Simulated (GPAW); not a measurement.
# Quasiparticle gap of Te2W (2H monolayer) in GPAW, part 2 of 2

Wanted: ground state, empty states, screening and self-energy for Te2W (2H monolayer).

GPAW 26.7.0; PBE and many-body steps on it, plane waves. Known limits of the many-body steps: not at the basis limit; no spin-orbit coupling.

So far. Step 3 (Ground state): The gap is direct, at (0.333, 0.333, 0.000). Step 4 (Empty states on the mesh, 9×9×1 mesh, 274 bands): On this mesh the gap is 1.081 eV.

## (5) Screening and self-energy, 9×9×1 mesh, 122 bands, screening to 48 eV

G0W0 replaces the xc potential by the self-energy, built once from these orbitals. Only a window of levels is corrected, while the sums run over the empty bands that the input names.

This step: G0W0 on PBE, plane waves, PAW.

File run.py:

```python
import json
import numpy as np
from gpaw.mpi import world
from gpaw.response.g0w0 import G0W0

gw = G0W0('full.gpw',
    filename='gw',
    kpts=[0, 6],
    bands=(11, 15),
    ecut=48,
    nbands=122,
    truncation='2D',
    integrate_gamma='sphere',
    q0_correction=True,
    frequencies={'type': 'nonlinear', 'domega0': 0.15, 'omega2': 15.0},
    eta=0.1,
    nblocksmax=True)
gw.calculate()
res = {mode: {k: v for k, v in r.items() if k != 'sigma_eskwn'}
       for mode, r in gw.all_results.items()}

if world.rank == 0:
    with open('result.json', 'w') as f:
        json.dump(res, f, default=lambda x: x.tolist())
```

Run with:

```bash
$ mpirun -n 8 gpaw python run.py
```

Numbers of over 12 decimals in the logs are rounded to 6 here.

The log of the run:

```text
Using integrator: PointIntegrator
NonLinearFrequencyDescriptor(from 0.000 to 118.739 eV, 186 points)
Nonperiodic BCs:  [False False  True]
Using integrator: PointIntegrator
NonLinearFrequencyDescriptor(from 0.000 to 118.739 eV, 186 points)
Nonperiodic BCs:  [False False  True]
Applying analytical 2D correction to W:
    Evaluating Gamma point contribution to W on a 17x17x1 grid
  ___  _ _ _
 |   || | | |
 | | || | | |
 |__ ||_____|
 |___|

BZ k-points: Symmetries present (total): 12

  [... matrices ...]
81 k-points: 9 x 9 x 1 Monkhorst-Pack grid
12 k-points in the irreducible part of the Brillouin zone
       k-points in crystal coordinates                weights
   0:     0.00000000    0.00000000    0.00000000          1/81
   1:     0.11111111    0.00000000    0.00000000          6/81
   2:     0.22222222   -0.11111111    0.00000000          6/81
   3:     0.22222222    0.00000000    0.00000000          6/81
   4:     0.33333333   -0.11111111    0.00000000         12/81
   5:     0.33333333    0.00000000    0.00000000          6/81
   6:     0.33333333    0.33333333    0.00000000          2/81
   7:     0.44444444   -0.22222222    0.00000000          6/81
   8:     0.44444444   -0.11111111    0.00000000         12/81
   9:     0.44444444    0.00000000    0.00000000          6/81
          ...
  11:     0.44444444    0.44444444    0.00000000          6/81

Distributing spins, k-points and bands (1 x 2 x 4) over 1 process
Number of blocks: 8

Quasi particle states:
k-points (IBZ indices): [0, 6]
Band range: (11, 15)
  [... matrices ...]
Computational parameters:
Plane wave cut-off: 48 eV
Number of bands: 122
Coulomb cutoff: 2D
Broadening: 0.1 eV

fxc modes: GW
Kernel: RPA
Using full-frequency real axis integration
Summing all q:

Calculating screened Coulomb potential
2D Coulomb truncation
NonLinearFrequencyDescriptor(from 0.000 to 118.739 eV, 186 points)
Removing empty qpoint cache files...

Calculating chi0 body with:
    Ground state adapter containing:
    Number of spins: 1
    Number of kpoints: 81
    Number of irreducible kpoints: 12
    Number of completely occupied states: 13
    Number of partially occupied states: 13
    Occupied states memory: 4.820251 M / cpu

    Linear response parametrization:
    q_c: [0.0, 0.0, 0.0]
    Number of frequency points: 186
    Planewave cutoff: 48.0
    Number of bands: 122
    Number of planewaves: 101
    Broadening (eta): 0.1
    comm.size: 8
    kncomm.size: 1
    blockcomm.size: 8

    Memory estimate of potentially large arrays:
        chi0_wGG: 3.618977 M / cpu
Integrating chi0 body.

Symmetries of q_c:
    Direct symmetries (Uq -> q): 12
    Indirect symmetries (TUq -> q): 12
In total 24 allowed symmetries.

  [... matrices ...]
12 groups of equivalent kpoints. 85.185185% reduction.

Integral kind: spectral function
Integrating chi0 head and wings.

Symmetries of q_c:
    Direct symmetries (Uq -> q): 12
    Indirect symmetries (TUq -> q): 12
In total 24 allowed symmetries.

  [... matrices ...]
12 groups of equivalent kpoints. 85.185185% reduction.

Integral kind: spectral function wings

Calculating chi0 body with:
    Ground state adapter containing:
    Number of spins: 1
    Number of kpoints: 81
    Number of irreducible kpoints: 12
    Number of completely occupied states: 13
    Number of partially occupied states: 13
[... the further q-points ...]

Results:
f:      Occupation numbers
eps:     KS-eigenvalues [eV]
vxc:     KS vxc [eV]
exx:     Exact exchange [eV]
sigma:   Self-energies [eV]
dsigma:  Self-energy derivatives
Z:       Renormalization factors
qp:      QP-energies [eV]

k-point 0 (0): (0.000, 0.000, 0.000)                GW
band       f     eps     vxc     exx   sigma  dsigma       Z      qp
                                                                   GW
  11   1.000   0.444 -18.248 -19.351   1.366  -0.376   0.727   0.635
  12   1.000   0.823 -16.433 -17.404   1.053  -0.389   0.720   0.882
  13   0.000   4.412 -16.707 -12.535  -2.940  -0.389   0.720   5.299
  14   0.000   4.412 -16.707 -12.535  -2.940  -0.389   0.720   5.299

k-point 1 (6): (0.333, 0.333, 0.000)                GW
band       f     eps     vxc     exx   sigma  dsigma       Z      qp
                                                                   GW
  11   1.000  -0.532 -15.810 -18.080   2.143  -0.417   0.706  -0.621
  12   1.000   1.347 -17.236 -17.450   0.462  -0.386   0.721   1.526
  13   0.000   2.427 -18.759 -14.925  -2.603  -0.395   0.717   3.310
  14   0.000   3.428 -16.398 -12.295  -2.992  -0.365   0.733   4.242
```

It took 2.5 min on 8 MPI ranks of Intel Xeon Platinum 8375C at 2.90GHz (Ice Lake), shared host; peak memory 3.2 GiB.

This step gave:

* G0W0 gap on the points computed: 1.784 eV
* least direct G0W0 gap on the computed points: 1.784 eV
* Z at the valence top: 0.7214
* Z at the conduction bottom: 0.7167
* starting gap on the mesh: 1.081 eV
* k of the valence top: 0.3333, 0.3333, 0
* k of the conduction bottom: 0.3333, 0.3333, 0

The gap on the mesh goes from 1.08 eV to 1.78 eV, a correction of +0.70 eV.

Limits: finite bands, cutoff and mesh; no spin-orbit coupling. v1 is the top filled band, c1 the lowest empty one. Levels before and after the correction, in eV, zero at the valence-band top of each column:

```csv
,conduction bottom,valence top
Kohn-Sham,1.08,0.00
G0W0,1.78,0.00
```

```
                        level  energy (eV)
Kohn-Sham  (0.333 0.333 0) v2       -1.878
Kohn-Sham  (0.333 0.333 0) v1        0.000
Kohn-Sham  (0.333 0.333 0) c1        1.081
Kohn-Sham  (0.333 0.333 0) c2        2.082
     G0W0  (0.333 0.333 0) v2       -2.147
     G0W0  (0.333 0.333 0) v1        0.000
     G0W0  (0.333 0.333 0) c1        1.784
     G0W0  (0.333 0.333 0) c2        2.716
```

## (6) Where the time went

Times are wall times on 8 MPI ranks of Intel Xeon Platinum 8375C at 2.90GHz (Ice Lake), shared host, good to a factor of about two.

```csv
step,time,share,memory (GiB)
relaxation,86 s,25 %,1.8
ground state,16 s,5 %,1.4
empty states on the mesh,85 s,25 %,7.9
screening and self-energy,2.5 min,45 %,3.2
```

## (7) Summary of results

| Property | Result |
| --- | --- |
| PBE gap | 1.08 eV, direct |
| G0W0 gap on the mesh | 1.78 eV |
| GW settings | 9×9×1 mesh, 122 bands, screening to 48 eV, full frequency, Hilbert transform |
| known limits | not at the basis limit; no spin-orbit coupling |

G0W0 moves the gap on the mesh from 1.08 eV to 1.78 eV (+0.70 eV), with Z of 0.72 and 0.72 at the edges. Only 2 of the mesh's irreducible points were corrected, so a valley elsewhere could overtake. The dearest step here is «screening and self-energy». Bands and cutoff are finite, so the gap is not at the basis limit. The miss can reach some tenths of an eV and take either sign; the mesh is an error of its own. These stock PAW sets were not made for GW; the filled d or f shell of Te and W lies in the frozen core, which bears on start and correction. In the G0W0 run levels were corrected at 2 k points alone, so a gap called «on the mesh» is the least over those, and an edge elsewhere would be missed. The many-body steps are scalar-relativistic: spin-orbit coupling is not in them.

[Paths, hosts, dates, memory and timing lines, banners, echoed tables and standing remarks are left out of the program output.]

[Logs are printed without paths, hosts, clocks, repeated set-up lines and the standing remarks that a program may print on its own settings, such as how far it seeks lower states.]

[Runs of the session that timed out or met a known fault of the program may be left out.]

[Hosts, paths, dates, database ids (printed as entryN), source tags and the programs' standing remarks are cut or masked in the printed files.]
